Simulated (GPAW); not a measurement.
# A GW chain in GPAW: WSeS (2H monolayer (Janus)), part 2 of 2

Aim: the G0W0 gap of WSeS (2H monolayer (Janus)) on PBE, step by step.

GPAW 26.7.0; PBE and many-body steps on it, plane waves. Known limits of the many-body steps: not at the basis limit; no spin-orbit coupling.

So far. Step 3 (Ground state): The gap is direct, at (0.333, 0.333, 0.000). Step 4 (Empty states on the mesh, 9×9×1 mesh, 151 bands): On this mesh the gap is 1.700 eV.

### Step 5. Screening and self-energy, 9×9×1 mesh, 65 bands, screening to 36 eV

Now the one-shot GW correction: screening in the RPA, then the self-energy of the levels asked for.

This step: G0W0 on PBE, plane waves, PAW.

File run.py:

```python
import json
import numpy as np
from gpaw.mpi import world
from gpaw.response.g0w0 import G0W0

gw = G0W0('full.gpw',
    filename='gw',
    kpts=[0, 6],
    bands=(11, 15),
    ecut=36,
    nbands=65,
    truncation='2D',
    integrate_gamma='sphere',
    q0_correction=True,
    frequencies={'type': 'nonlinear', 'domega0': 0.15, 'omega2': 15.0},
    eta=0.1,
    nblocksmax=True)
gw.calculate()
res = {mode: {k: v for k, v in r.items() if k != 'sigma_eskwn'}
       for mode, r in gw.all_results.items()}

if world.rank == 0:
    with open('result.json', 'w') as f:
        json.dump(res, f, default=lambda x: x.tolist())
```

Started as:

```console
$ mpirun -n 4 gpaw python run.py
```

Numbers of over 12 decimals in the logs are rounded to 6 here.

The log of the run:

```text
Using integrator: PointIntegrator
NonLinearFrequencyDescriptor(from 0.000 to 106.126 eV, 181 points)
Nonperiodic BCs:  [False False  True]
Using integrator: PointIntegrator
NonLinearFrequencyDescriptor(from 0.000 to 106.126 eV, 181 points)
Nonperiodic BCs:  [False False  True]
Applying analytical 2D correction to W:
    Evaluating Gamma point contribution to W on a 19x19x1 grid
  ___  _ _ _
 |   || | | |
 | | || | | |
 |__ ||_____|
 |___|

BZ k-points: Symmetries present (total): 6

  [... matrices ...]
81 k-points: 9 x 9 x 1 Monkhorst-Pack grid
12 k-points in the irreducible part of the Brillouin zone
       k-points in crystal coordinates                weights
   0:     0.00000000    0.00000000    0.00000000          1/81
   1:     0.11111111    0.00000000    0.00000000          6/81
   2:     0.22222222   -0.11111111    0.00000000          6/81
   3:     0.22222222    0.00000000    0.00000000          6/81
   4:     0.33333333   -0.11111111    0.00000000         12/81
   5:     0.33333333    0.00000000    0.00000000          6/81
   6:     0.33333333    0.33333333    0.00000000          2/81
   7:     0.44444444   -0.22222222    0.00000000          6/81
   8:     0.44444444   -0.11111111    0.00000000         12/81
   9:     0.44444444    0.00000000    0.00000000          6/81
          ...
  11:     0.44444444    0.44444444    0.00000000          6/81

Distributing spins, k-points and bands (1 x 2 x 4) over 1 process
Number of blocks: 4

Quasi particle states:
k-points (IBZ indices): [0, 6]
Band range: (11, 15)
  [... matrices ...]
Computational parameters:
Plane wave cut-off: 36 eV
Number of bands: 65
Coulomb cutoff: 2D
Broadening: 0.1 eV

fxc modes: GW
Kernel: RPA
Using full-frequency real axis integration
Summing all q:

Calculating screened Coulomb potential
2D Coulomb truncation
NonLinearFrequencyDescriptor(from 0.000 to 106.126 eV, 181 points)
Removing empty qpoint cache files...

Calculating chi0 body with:
    Ground state adapter containing:
    Number of spins: 1
    Number of kpoints: 81
    Number of irreducible kpoints: 12
    Number of completely occupied states: 13
    Number of partially occupied states: 13
    Occupied states memory: 3.65625 M / cpu

    Linear response parametrization:
    q_c: [0.0, 0.0, 0.0]
    Number of frequency points: 181
    Planewave cutoff: 36.0
    Number of bands: 65
    Number of planewaves: 69
    Broadening (eta): 0.1
    comm.size: 4
    kncomm.size: 1
    blockcomm.size: 4

    Memory estimate of potentially large arrays:
        chi0_wGG: 3.287281 M / cpu
Integrating chi0 body.

Symmetries of q_c:
    Direct symmetries (Uq -> q): 6
    Indirect symmetries (TUq -> q): 6
In total 12 allowed symmetries.

  [... matrices ...]
12 groups of equivalent kpoints. 85.185185% reduction.

Integral kind: spectral function
Integrating chi0 head and wings.

Symmetries of q_c:
    Direct symmetries (Uq -> q): 6
    Indirect symmetries (TUq -> q): 6
In total 12 allowed symmetries.

  [... matrices ...]
12 groups of equivalent kpoints. 85.185185% reduction.

Integral kind: spectral function wings

Calculating chi0 body with:
    Ground state adapter containing:
    Number of spins: 1
    Number of kpoints: 81
    Number of irreducible kpoints: 12
    Number of completely occupied states: 13
    Number of partially occupied states: 13
    Occupied states memory: 3.65625 M / cpu

[... the further q-points ...]

Results:
f:      Occupation numbers
eps:     KS-eigenvalues [eV]
vxc:     KS vxc [eV]
exx:     Exact exchange [eV]
sigma:   Self-energies [eV]
dsigma:  Self-energy derivatives
Z:       Renormalization factors
qp:      QP-energies [eV]

k-point 0 (0): (0.000, 0.000, 0.000)                GW
band       f     eps     vxc     exx   sigma  dsigma       Z      qp
                                                                   GW
  11   1.000  -0.836 -18.322 -19.931   1.919  -0.331   0.752  -0.604
  12   1.000   0.352 -17.034 -18.107   1.315  -0.333   0.750   0.534
  13   0.000   3.323 -18.330 -13.789  -2.748  -0.344   0.744   4.658
  14   0.000   3.323 -18.330 -13.789  -2.748  -0.344   0.744   4.658

k-point 1 (6): (0.333, 0.333, 0.000)                GW
band       f     eps     vxc     exx   sigma  dsigma       Z      qp
                                                                   GW
  11   1.000  -1.880 -16.558 -19.554   2.930  -0.394   0.717  -1.927
  12   1.000   0.422 -17.946 -18.502   0.986  -0.327   0.754   0.746
  13   0.000   2.122 -19.725 -15.743  -2.254  -0.337   0.748   3.415
  14   0.000   3.523 -17.225 -12.519  -3.064  -0.338   0.747   4.750
```

Run time: 49 s. Hardware: 4 MPI ranks of Arm Neoverse V1, shared host; peak memory 1.8 GiB; 3.3 min of CPU time.

Numbers from this step:

```
G0W0 gap on the points computed              : 2.668 eV
least direct G0W0 gap on the computed points : 2.668 eV
Z at the valence top                         : 0.7538
Z at the conduction bottom                   : 0.7482
starting gap on the mesh                     : 1.700 eV
k of the valence top                         : 0.3333, 0.3333, 0
k of the conduction bottom                   : 0.3333, 0.3333, 0
```

The gap on the mesh goes from 1.70 eV to 2.67 eV, a correction of +0.97 eV.

Limits: finite bands, cutoff and mesh; no spin-orbit coupling. v1 is the top filled band, c1 the lowest empty one. Levels before and after the correction, in eV, zero at the valence-band top of each column:

```tsv
	conduction bottom	valence top
Kohn-Sham	1.70	0.00
G0W0	2.67	0.00
```

```tsv
	level	energy (eV)
Kohn-Sham	(0.333 0.333 0) v2	-2.302
Kohn-Sham	(0.333 0.333 0) v1	0.000
Kohn-Sham	(0.333 0.333 0) c1	1.700
Kohn-Sham	(0.333 0.333 0) c2	3.101
G0W0	(0.333 0.333 0) v2	-2.674
G0W0	(0.333 0.333 0) v1	0.000
G0W0	(0.333 0.333 0) c1	2.668
G0W0	(0.333 0.333 0) c2	4.003
```

### Step 6. Where the time went

Times are wall times on 4 MPI ranks of Arm Neoverse V1, shared host, good to a factor of about two.

```tsv
step	time	share	memory (GiB)
relaxation	73 s	41 %	0.98
ground state	8.5 s	5 %	0.71
empty states on the mesh	46 s	26 %	0.92
screening and self-energy	49 s	28 %	1.8
```

### Step 7. What came out

* PBE gap: 1.70 eV, direct
* G0W0 gap on the mesh: 2.67 eV
* GW settings: 9×9×1 mesh, 65 bands, screening to 36 eV, full frequency, Hilbert transform
* known limits: not at the basis limit; no spin-orbit coupling

G0W0 moves the gap on the mesh from 1.70 eV to 2.67 eV (+0.97 eV), with Z of 0.75 and 0.75 at the edges. Only 2 of the mesh's irreducible points were corrected, so a valley elsewhere could overtake. Against experiment, by G0W0@PBE: the direct gap of 2.67 eV lies +0.83 eV from the measured 1.84 eV (exciton, 300 K, 2024). An exciton line or allowed optical edge lies below the quasiparticle gap by the binding energy; a forbidden edge can push the onset above it. The computed sheet is free-standing; a substrate or cover screens it further and lowers both gap and binding, while the exciton line moves little. The calculation has static nuclei and no excitons; a measured gap holds zero-point and thermal motion, which mostly lowers it. A miss this large is more than these effects usually give: the weak screening of a free sheet binds excitons tightly, and optical edges lie far under the quasiparticle gap. With atoms this heavy the missing spin-orbit coupling can matter too. Bands and cutoff are finite, so the gap is not at the basis limit. The miss can reach some tenths of an eV and take either sign; the mesh is an error of its own. These stock PAW sets were not made for GW; the filled d or f shell of Se and W lies in the frozen core, which bears on start and correction. In the G0W0 run levels were corrected at 2 k points alone, so a gap called «on the mesh» is the least over those, and an edge elsewhere would be missed. Mesh or cutoff lie under what a gap needs, so these runs test behaviour and cost; their gaps are not to be quoted.

[Paths, hosts, dates, memory and timing lines, banners, echoed tables and standing remarks are left out of the program output.]

[Logs are printed without paths, hosts, clocks, repeated set-up lines and the standing remarks that a program may print on its own settings, such as how far it seeks lower states.]

[Runs of the session that timed out or met a known fault of the program may be left out.]

[Hosts, paths, dates, database ids (printed as entryN), source tags and the programs' standing remarks are cut or masked in the printed files.]
